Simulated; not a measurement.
# armchair VS2 nanoribbon (N = 6, bare edges): bands by functional and under strain

What gap, if any, does the armchair VS2 nanoribbon (N = 6, bare edges) have, and how does it change with the functional and under strain?

Main program and level: unnamed code; DFT PBE, plane waves, PAW; relaxation of a wire's period, in the first sound run; inputs show where later runs differ.

Report form: the programs' logs are mostly left out.

## Step 1: The starting structure

The cell holds 18 atoms: 6 V and 12 S. Cell: a = 14.925 Å, b = 9.980 Å, c = 5.491 Å, α = 90.0°, β = 90.0°, γ = 90.0°. Vacuum lies along a and b. The structure's axis is c.

## Step 2: Relaxing the period

Band widths follow the bond lengths, so the wire is relaxed first. The atoms and the third cell vector are free; the box across stays fixed as vacuum. Moments are seeded so that a magnetic state can form if it lies lower. A Fermi-Dirac smearing is set since the result may be a metal. The pressure printed is a third of the stress's trace over the whole box, vacuum included; only the stress along the axis is relaxed.

Input file input.yaml:

```yaml
crystal:
  lattice:
    - [14.925, 0.0, 0.0]
    - [0.0, 9.98, 0.0]
    - [0.0, 0.0, 5.49060106]
  atoms:
    - { symbol: V, position: [0.234505863, 0.5, 0.0], spin: 0.3 }
    - { symbol: V, position: [0.446901173, 0.5, 0.0] }
    - { symbol: V, position: [0.659296482, 0.5, 0.0] }
    - { symbol: S, position: [0.234505863, 0.649298597, 0.333333333] }
    - { symbol: S, position: [0.234505863, 0.350701403, 0.333333333] }
    - { symbol: S, position: [0.446901173, 0.649298597, 0.333333333] }
    - { symbol: S, position: [0.446901173, 0.350701403, 0.333333333] }
    - { symbol: S, position: [0.659296482, 0.649298597, 0.333333333] }
    - { symbol: S, position: [0.659296482, 0.350701403, 0.333333333] }
    - { symbol: V, position: [0.340703518, 0.5, 0.5] }
    - { symbol: V, position: [0.553098827, 0.5, 0.5] }
    - { symbol: V, position: [0.765494137, 0.5, 0.5], spin: 0.3 }
    - { symbol: S, position: [0.340703518, 0.649298597, 0.833333333] }
    - { symbol: S, position: [0.340703518, 0.350701403, 0.833333333] }
    - { symbol: S, position: [0.553098827, 0.649298597, 0.833333333] }
    - { symbol: S, position: [0.553098827, 0.350701403, 0.833333333] }
    - { symbol: S, position: [0.765494137, 0.649298597, 0.833333333] }
    - { symbol: S, position: [0.765494137, 0.350701403, 0.833333333] }
magnetization:
  spin_polarized: true
kpoints:
  mp_grid: { grid: [1, 1, 15] }
scf:
  occupations: { method: fermi_dirac, width: 0.05 }
hamiltonian:
  xc: pbe
relax:
  cell: { fix: [a, b, alpha, beta, gamma] }
  max_steps: 60
```

Run with:

```bash
> dft run input.yaml --threads 4 --pin off --max-ram 16384MiB --backend cpu --events-out ev --progress --plain --runs-dir out
```

Wall time 10 min (4 threads of Arm Neoverse V1, shared host); peak memory 2.2 GiB; 40 min of CPU time.

Step by step:

| step | energy less that of the first step (eV) | largest force component (eV/Å) | pressure (GPa) | volume (Å³) |
| --- | --- | --- | --- | --- |
| 1 | 0.0000 | 1.5134 | -1.00 | 817.83 |
| 2 | -0.6234 | 0.7816 | -0.40 | 810.84 |
| 3 | -0.8685 | 0.4389 | 0.17 | 814.17 |
| 4 | -0.9339 | 0.3788 | 0.08 | 808.35 |
| 5 | -0.9565 | 0.0651 | -0.01 | 809.57 |
| 6 | -0.9589 | 0.0306 | 0.04 | 810.10 |
| 7 | -0.9595 | 0.0165 | 0.02 | 810.65 |
| 8 | -0.9595 | 0.0034 | 0.02 | 810.82 |
| 9* | -0.9591 | 0.0034 | 0.02 | 810.82 |

Relaxation steps marked * repeat the geometry before them on a plane-wave basis chosen anew for their cell, so energy and pressure can jump there.

Forces are held to the 4 operations that the run works with; a distortion that breaks them can't arise in this run.

| cell as run | before | after | change |
| --- | --- | --- | --- |
| c (Å) | 5.491 | 5.444 | -0.9 % |

The atoms that moved most (Å, along periodic axes as changes of fractional coordinates times the final cell, across vacuum about the mean position):

| atom | dx | dy | dz | length |
| --- | --- | --- | --- | --- |
| V1 | 0.454 | 0.000 | 0.041 | 0.456 |
| V12 | -0.454 | 0.000 | 0.041 | 0.456 |
| S5 | -0.091 | 0.149 | -0.018 | 0.175 |
| S4 | -0.091 | -0.149 | -0.018 | 0.175 |
| S18 | 0.091 | 0.149 | -0.018 | 0.175 |
| S17 | 0.091 | -0.149 | -0.018 | 0.175 |
| S13 | 0.039 | 0.112 | -0.042 | 0.126 |
| S8 | -0.039 | 0.112 | -0.042 | 0.126 |

This step gave:

- energy at zero smearing: -28309.8974 eV
- total moment: -2.029 μB
- absolute moment: 3.561 μB
- cell length along the wire: 5.444 Å

Site moment by atom:

| atom | site moment (μB) |
| --- | --- |
| V1 | 0.204 |
| V2 | -0.215 |
| V3 | 0.055 |
| S4 | -0.308 |
| S5 | -0.308 |
| S6 | -0.005 |
| S7 | -0.005 |
| S8 | -0.016 |
| S9 | -0.016 |
| V10 | 0.055 |
| V11 | -0.215 |
| V12 | 0.204 |
| S13 | -0.016 |
| S14 | -0.016 |
| S15 | -0.005 |
| S16 | -0.005 |
| S17 | -0.308 |
| S18 | -0.308 |

The cell's length comes to 5.444 Å with an absolute moment of 3.56 μB a cell.

## Step 3: The wire at its relaxed period

This step: DFT PBE, plane waves, PAW; bands of a perfect wire.

At the relaxed period the bands are computed along the axis; those that cross an energy going forward count the channels that a perfect wire would open there.

Input file input.yaml:

```yaml
crystal:
  lattice:
    - [14.925, 0.0, 0.0]
    - [0.0, 9.98, 0.0]
    - [0.0, 0.0, 5.443528904]
  atoms:
    - { symbol: V, position: [0.264948182, 0.5, 0.007607773], spin: 0.2 }
    - { symbol: V, position: [0.445835415, 0.5, 0.010234763], spin: -0.22 }
    - { symbol: V, position: [0.655734724, 0.5, 0.99235669], spin: 0.05 }
    - { symbol: S, position: [0.228440226, 0.634371416, 0.330109514], spin: -0.31 }
    - { symbol: S, position: [0.228440226, 0.365628584, 0.330109514], spin: -0.31 }
    - { symbol: S, position: [0.448113041, 0.650606877, 0.339106037] }
    - { symbol: S, position: [0.448113041, 0.349393123, 0.339106037] }
    - { symbol: S, position: [0.656670585, 0.660531641, 0.325684835] }
    - { symbol: S, position: [0.656670585, 0.339468359, 0.325684835] }
    - { symbol: V, position: [0.344265276, 0.5, 0.49235669], spin: 0.05 }
    - { symbol: V, position: [0.554164585, 0.5, 0.510234763], spin: -0.22 }
    - { symbol: V, position: [0.735051818, 0.5, 0.507607773], spin: 0.2 }
    - { symbol: S, position: [0.343329415, 0.660531641, 0.825684835] }
    - { symbol: S, position: [0.343329415, 0.339468359, 0.825684835] }
    - { symbol: S, position: [0.551886959, 0.650606877, 0.839106037] }
    - { symbol: S, position: [0.551886959, 0.349393123, 0.839106037] }
    - { symbol: S, position: [0.771559774, 0.634371416, 0.830109514], spin: -0.31 }
    - { symbol: S, position: [0.771559774, 0.365628584, 0.830109514], spin: -0.31 }
magnetization:
  spin_polarized: true
kpoints:
  mp_grid: { grid: [1, 1, 15] }
  band_path: { path: ["Γ", Z], npoints: 50 }
scf:
  occupations: { method: fermi_dirac, width: 0.05 }
hamiltonian:
  xc: pbe
output:
  dos: { e_range: [-5, 4] }
  write_potential: true
  write_density: true
  volumetric_format: npy
  elf: true
```

Run time: 4.9 min. Hardware: 4 threads; peak memory 4.6 GiB.

This step gave:

| Item | Value |
| --- | --- |
| band gap | 0 eV |

Spin density in the cb plane at fractional x = 0.343, with atoms of V and S within 0.2 Å of it.

Ten even steps from '0' (-0.010 e/Å³) to '9' (0.063 e/Å³), each cell a mean:
```
111111111111111
111111111111111
111111111111111
111111111111111
111111111111111
111111111111111
111111111100111
111111111100110
111111111111100
111111232111100
111111273111111
211100194011112
211110183011111
111111253111111
111111222111100
111111111100100
111111111100111
111111111111111
111111111111111
111111111111111
111111111111111
111111111111111
111111111111111
111111111111111
```
Columns run along c (5.4 Å), rows up along b (10.0 Å). Atoms in or near the plane, at fractional coordinates: V at (0.49, 0.50), S at (0.83, 0.66), S at (0.83, 0.34).

ELF of down spins in the cb plane at fractional x = 0.343, with atoms of V and S within 0.2 Å of it. It is the smooth field of the valence electrons, not physical close to the nuclei.

Values, 24 rows by 15 columns, each cell a mean:
```
0.00 0.00 0.00 0.00 0.00 0.00 0.00 0.00 0.00 0.00 0.00 0.00 0.00 0.00 0.00
0.01 0.00 0.00 0.00 0.00 0.00 0.00 0.00 0.00 0.00 0.01 0.04 0.05 0.04 0.02
0.03 0.01 0.00 0.00 0.00 0.00 0.00 0.00 0.00 0.02 0.09 0.20 0.26 0.23 0.12
0.12 0.02 0.00 0.00 0.01 0.01 0.00 0.00 0.01 0.07 0.28 0.50 0.58 0.54 0.37
0.30 0.05 0.01 0.01 0.01 0.01 0.01 0.01 0.02 0.19 0.56 0.77 0.83 0.80 0.66
0.51 0.11 0.02 0.02 0.03 0.03 0.03 0.02 0.06 0.38 0.77 0.90 0.93 0.91 0.83
0.64 0.19 0.03 0.03 0.05 0.07 0.07 0.06 0.13 0.54 0.84 0.88 0.84 0.86 0.85
0.68 0.25 0.05 0.05 0.09 0.13 0.14 0.11 0.21 0.63 0.83 0.59 0.21 0.39 0.77
0.69 0.28 0.08 0.09 0.13 0.17 0.16 0.12 0.21 0.62 0.83 0.58 0.18 0.40 0.78
0.59 0.27 0.15 0.14 0.14 0.12 0.12 0.16 0.15 0.37 0.74 0.78 0.69 0.74 0.78
0.36 0.30 0.30 0.27 0.15 0.16 0.48 0.65 0.57 0.29 0.35 0.58 0.62 0.59 0.50
0.31 0.41 0.48 0.41 0.20 0.36 0.73 0.72 0.74 0.48 0.15 0.22 0.26 0.23 0.23
0.31 0.36 0.41 0.35 0.17 0.28 0.67 0.74 0.72 0.41 0.20 0.36 0.41 0.37 0.32
0.46 0.27 0.21 0.20 0.14 0.11 0.25 0.41 0.33 0.25 0.56 0.74 0.73 0.73 0.67
0.66 0.28 0.11 0.11 0.14 0.15 0.13 0.10 0.15 0.52 0.82 0.72 0.48 0.62 0.80
0.69 0.27 0.07 0.07 0.11 0.16 0.17 0.13 0.23 0.65 0.83 0.50 0.07 0.28 0.75
0.67 0.22 0.04 0.04 0.07 0.10 0.10 0.08 0.17 0.60 0.84 0.75 0.54 0.65 0.82
0.59 0.15 0.02 0.02 0.04 0.05 0.05 0.04 0.09 0.48 0.82 0.91 0.93 0.92 0.86
0.42 0.08 0.01 0.01 0.02 0.02 0.02 0.01 0.04 0.29 0.69 0.86 0.90 0.87 0.76
0.20 0.03 0.01 0.01 0.01 0.01 0.01 0.01 0.01 0.12 0.43 0.66 0.73 0.69 0.52
0.06 0.01 0.00 0.00 0.00 0.00 0.00 0.00 0.00 0.04 0.17 0.34 0.42 0.38 0.23
0.01 0.00 0.00 0.00 0.00 0.00 0.00 0.00 0.00 0.01 0.04 0.10 0.14 0.12 0.06
0.00 0.00 0.00 0.00 0.00 0.00 0.00 0.00 0.00 0.00 0.00 0.01 0.01 0.01 0.01
0.00 0.00 0.00 0.00 0.00 0.00 0.00 0.00 0.00 0.00 0.00 0.00 0.00 0.00 0.00
```
Columns run along c (5.4 Å), rows up along b (10.0 Å). Atoms in or near the plane, at fractional coordinates: V at (0.49, 0.50), S at (0.83, 0.66), S at (0.83, 0.34).

ELF in the cb plane at fractional x = 0.343, with atoms of V and S within 0.2 Å of it. It is the smooth field of the valence electrons, not physical close to the nuclei.

Ten even steps from '_' (0.00) to '@' (0.93), each cell a mean:
```
______________________________
______________________________
______________________::::::..
..__________________--++**++==
--________________::**%%%%%%##
++..______________==%%@@@@@@%%
**::____________..++@@@@@@@@@@
##::____........::**%%**::==%%
##--____........::**%%**..==%%
**::..............--##%%####%%
------::....++##**----******++
--==++==::--######++..::::::::
----==--..::######==::--==----
==::::::....::==--::**########
##--..............++%%##++**%%
##::____........::**%%++__::%%
##::______....__..**@@%%++##%%
**..____________..++%%@@@@@@@@
==________________--##@@@@@@%%
::________________..==######++
____________________..--====::
______________________......__
______________________________
______________________________
```
Columns run along c (5.4 Å), rows up along b (10.0 Å). Atoms in or near the plane, at fractional coordinates: V at (0.49, 0.50), S at (0.83, 0.66), S at (0.83, 0.34).

Between Γ and Z the bands cross the Fermi level 1 times, so a perfect wire would conduct at least 0.5 G₀, with an absolute moment of 3.56 μB a cell.

## Step 4: Levels at the same atoms, k-mesh 1×1×12

This step: DFT LDA, plane waves, PAW; bands of a perfect wire at the PBE geometry.

The atoms stay at the PBE geometry and the functional changes. At fixed atoms LDA and the gradient-corrected functionals usually give like bands; this run checks that. Against the first PBE run of this kind, the mesh along the wire has 12 points against 15.

input.yaml, as its differences from that of step 3:

```diff
@@ -27,3 +27,3 @@
 kpoints:
-  mp_grid: { grid: [1, 1, 15] }
+  mp_grid: { grid: [1, 1, 12] }
   band_path: { path: ["Γ", Z], npoints: 50 }
@@ -32,8 +32,2 @@
 hamiltonian:
-  xc: pbe
-output:
-  dos: { e_range: [-5, 4] }
-  write_potential: true
-  write_density: true
-  volumetric_format: npy
-  elf: true
+  xc: lda
```

Elapsed: 3.9 min, on 4 threads; peak memory 4.5 GiB.

This step gave:

| Item | Value |
| --- | --- |
| energy at zero smearing | -27606.8671 eV |
| total moment | -2.132 μB |
| absolute moment | 2.269 μB |

Site moment by atom:

| atom | site moment (μB) |
| --- | --- |
| V1 | 0.016 |
| V2 | -0.025 |
| V3 | -0.030 |
| S4 | -0.287 |
| S5 | -0.287 |
| S6 | -0.010 |
| S7 | -0.010 |
| S8 | -0.011 |
| S9 | -0.011 |
| V10 | -0.030 |
| V11 | -0.025 |
| V12 | 0.016 |
| S13 | -0.011 |
| S14 | -0.011 |
| S15 | -0.010 |
| S16 | -0.010 |
| S17 | -0.287 |
| S18 | -0.287 |

Bands cross the Fermi level, as under PBE at the relaxed period, with an absolute moment of 2.27 μB a cell.

## Step 5: Levels at the same atoms, k-mesh 1×1×12 (run 2)

This step: DFT PBEsol, plane waves, PAW; bands of a perfect wire at the PBE geometry.

input.yaml, as its differences from that of step 4:

```diff
@@ -32,2 +32,2 @@
 hamiltonian:
-  xc: lda
+  xc: pbesol
```

Elapsed: 4.1 min, on 4 threads; peak memory 4.5 GiB; 16 min of CPU time.

Bands cross the Fermi level, as under PBE at the relaxed period, with an absolute moment of 2.59 μB a cell.

## Step 6: Levels at the same atoms, k-mesh 1×1×12 (run 3)

This step: DFT PBE, plane waves, PAW; bands of a perfect wire at the PBE geometry.

The same atoms without spin show what the magnetic order does to the bands. Against the first PBE run of this kind, the mesh along the wire has 12 points against 15.

Input file input.yaml:

```yaml
crystal:
  lattice:
    - [14.925, 0.0, 0.0]
    - [0.0, 9.98, 0.0]
    - [0.0, 0.0, 5.443528904]
  atoms:
    - { symbol: V, position: [0.264948182, 0.5, 0.007607773] }
    - { symbol: V, position: [0.445835415, 0.5, 0.010234763] }
    - { symbol: V, position: [0.655734724, 0.5, 0.99235669] }
    - { symbol: S, position: [0.228440226, 0.634371416, 0.330109514] }
    - { symbol: S, position: [0.228440226, 0.365628584, 0.330109514] }
    - { symbol: S, position: [0.448113041, 0.650606877, 0.339106037] }
    - { symbol: S, position: [0.448113041, 0.349393123, 0.339106037] }
    - { symbol: S, position: [0.656670585, 0.660531641, 0.325684835] }
    - { symbol: S, position: [0.656670585, 0.339468359, 0.325684835] }
    - { symbol: V, position: [0.344265276, 0.5, 0.49235669] }
    - { symbol: V, position: [0.554164585, 0.5, 0.510234763] }
    - { symbol: V, position: [0.735051818, 0.5, 0.507607773] }
    - { symbol: S, position: [0.343329415, 0.660531641, 0.825684835] }
    - { symbol: S, position: [0.343329415, 0.339468359, 0.825684835] }
    - { symbol: S, position: [0.551886959, 0.650606877, 0.839106037] }
    - { symbol: S, position: [0.551886959, 0.349393123, 0.839106037] }
    - { symbol: S, position: [0.771559774, 0.634371416, 0.830109514] }
    - { symbol: S, position: [0.771559774, 0.365628584, 0.830109514] }
kpoints:
  mp_grid: { grid: [1, 1, 12] }
  band_path: { path: ["Γ", Z], npoints: 50 }
scf:
  occupations: { method: fermi_dirac, width: 0.05 }
hamiltonian:
  xc: pbe
```

Elapsed: 1.8 min, on 4 threads; peak memory 3.2 GiB; 7 min of CPU time.

Bands cross the Fermi level, as under PBE at the relaxed period.

## Step 7: Strain along the wire, period over the relaxed period 1.06, k-mesh 1×1×11

This step: DFT PBE, plane waves, PAW; relaxation at a fixed period.

The period is set to 1.06 times the relaxed one and the atoms relax within it: strain changes bond lengths and angles, which shifts the bands against each other. Against the first PBE run of this kind, the mesh along the wire has 11 points against 15.

The cell differs from the one that the last finished run ended in (c 5.444 → 5.770 Å).

Input file input.yaml:

```yaml
crystal:
  lattice:
    - [14.925, 0.0, 0.0]
    - [0.0, 9.98, 0.0]
    - [0.0, 0.0, 5.7701406383]
  atoms:
    - { symbol: V, position: [0.264948182, 0.5, 0.007607773], spin: 0.2 }
    - { symbol: V, position: [0.445835415, 0.5, 0.010234763], spin: -0.22 }
    - { symbol: V, position: [0.655734724, 0.5, 0.99235669], spin: 0.05 }
    - { symbol: S, position: [0.228440226, 0.634371416, 0.330109514], spin: -0.31 }
    - { symbol: S, position: [0.228440226, 0.365628584, 0.330109514], spin: -0.31 }
    - { symbol: S, position: [0.448113041, 0.650606877, 0.339106037] }
    - { symbol: S, position: [0.448113041, 0.349393123, 0.339106037] }
    - { symbol: S, position: [0.656670585, 0.660531641, 0.325684835] }
    - { symbol: S, position: [0.656670585, 0.339468359, 0.325684835] }
    - { symbol: V, position: [0.344265276, 0.5, 0.49235669], spin: 0.05 }
    - { symbol: V, position: [0.554164585, 0.5, 0.510234763], spin: -0.22 }
    - { symbol: V, position: [0.735051818, 0.5, 0.507607773], spin: 0.2 }
    - { symbol: S, position: [0.343329415, 0.660531641, 0.825684835] }
    - { symbol: S, position: [0.343329415, 0.339468359, 0.825684835] }
    - { symbol: S, position: [0.551886959, 0.650606877, 0.839106037] }
    - { symbol: S, position: [0.551886959, 0.349393123, 0.839106037] }
    - { symbol: S, position: [0.771559774, 0.634371416, 0.830109514], spin: -0.31 }
    - { symbol: S, position: [0.771559774, 0.365628584, 0.830109514], spin: -0.31 }
magnetization:
  spin_polarized: true
kpoints:
  mp_grid: { grid: [1, 1, 11] }
  band_path: { path: ["Γ", Z], npoints: 50 }
scf:
  occupations: { method: fermi_dirac, width: 0.05 }
hamiltonian:
  xc: pbe
relax:
  max_steps: 40
  f_tol: 0.02
output:
  stress: true
```

Run time: 8.6 min. Hardware: 4 threads; peak memory 4.9 GiB; 33 min of CPU time.

Step by step:

| step | energy less that of the first step (eV) | largest force component (eV/Å) |
| --- | --- | --- |
| 1 | 0.0000 | 0.6053 |
| 2 | -0.1870 | 0.2572 |
| 3 | -0.2042 | 0.1191 |
| 4 | -0.2067 | 0.2096 |
| 5 | -0.2136 | 0.0197 |
| 6 | -0.2136 | 0.0200 |
| 7 | -0.2139 | 0.0086 |

Forces are held to the 4 operations that the run works with; a distortion that breaks them can't arise in this run.

The atoms that moved most (Å):

| atom | dx | dy | dz | length |
| --- | --- | --- | --- | --- |
| V1 | 0.132 | 0.000 | 0.038 | 0.137 |
| V12 | -0.132 | 0.000 | 0.038 | 0.137 |
| S18 | -0.115 | 0.016 | -0.028 | 0.119 |
| S5 | 0.115 | 0.016 | -0.028 | 0.119 |
| S17 | -0.115 | -0.016 | -0.028 | 0.119 |
| S4 | 0.115 | -0.016 | -0.028 | 0.119 |
| V3 | -0.040 | 0.000 | 0.026 | 0.047 |
| V10 | 0.040 | 0.000 | 0.026 | 0.047 |

Final coordinates:

```xyz
18
Lattice="14.9250 0.0000 0.0000 0.0000 9.9800 0.0000 0.0000 0.0000 5.7701" Properties=species:S:1:pos:R:3
V     4.0864    4.9900    0.0820
V     6.6526    4.9900    0.0824
V     9.7471    4.9900    5.7517
S     3.5240    6.3148    1.8773
S     3.5240    3.6652    1.8773
S     6.7193    6.4687    1.9651
S     6.7193    3.5113    1.9651
S     9.8034    6.6017    1.8548
S     9.8034    3.3783    1.8548
V     5.1779    4.9900    2.8667
V     8.2724    4.9900    2.9675
V    10.8386    4.9900    2.9671
S     5.1216    6.6017    4.7398
S     5.1216    3.3783    4.7398
S     8.2057    6.4687    4.8502
S     8.2057    3.5113    4.8502
S    11.4010    6.3148    4.7623
S    11.4010    3.6652    4.7623
```

Numbers from this step:

```yaml
energy_at_zero_smearing: -28309.5555 eV
total_moment: -1.965 μB
absolute_moment: 3.126 μB
band_gap: 0.075 eV
```

Site moment by atom:

| atom | site moment (μB) |
| --- | --- |
| V1 | 0.144 |
| V2 | -0.160 |
| V3 | 0.052 |
| S4 | -0.304 |
| S5 | -0.304 |
| S6 | -0.004 |
| S7 | -0.004 |
| S8 | -0.011 |
| S9 | -0.011 |
| V10 | 0.052 |
| V11 | -0.160 |
| V12 | 0.144 |
| S13 | -0.011 |
| S14 | -0.011 |
| S15 | -0.004 |
| S16 | -0.004 |
| S17 | -0.304 |
| S18 | -0.304 |

The gap is 0.075 eV, where PBE at the relaxed period gave a metal, with an absolute moment of 3.13 μB a cell.

(Continued in part 2 of 2.)

[Logs are printed without paths, hosts, clocks, repeated set-up lines and the standing remarks that a program may print on its own settings, such as how far it seeks lower states.]

[Hosts, paths, dates, database ids (printed as entryN), source tags and the programs' standing remarks are cut or masked in the printed files.]
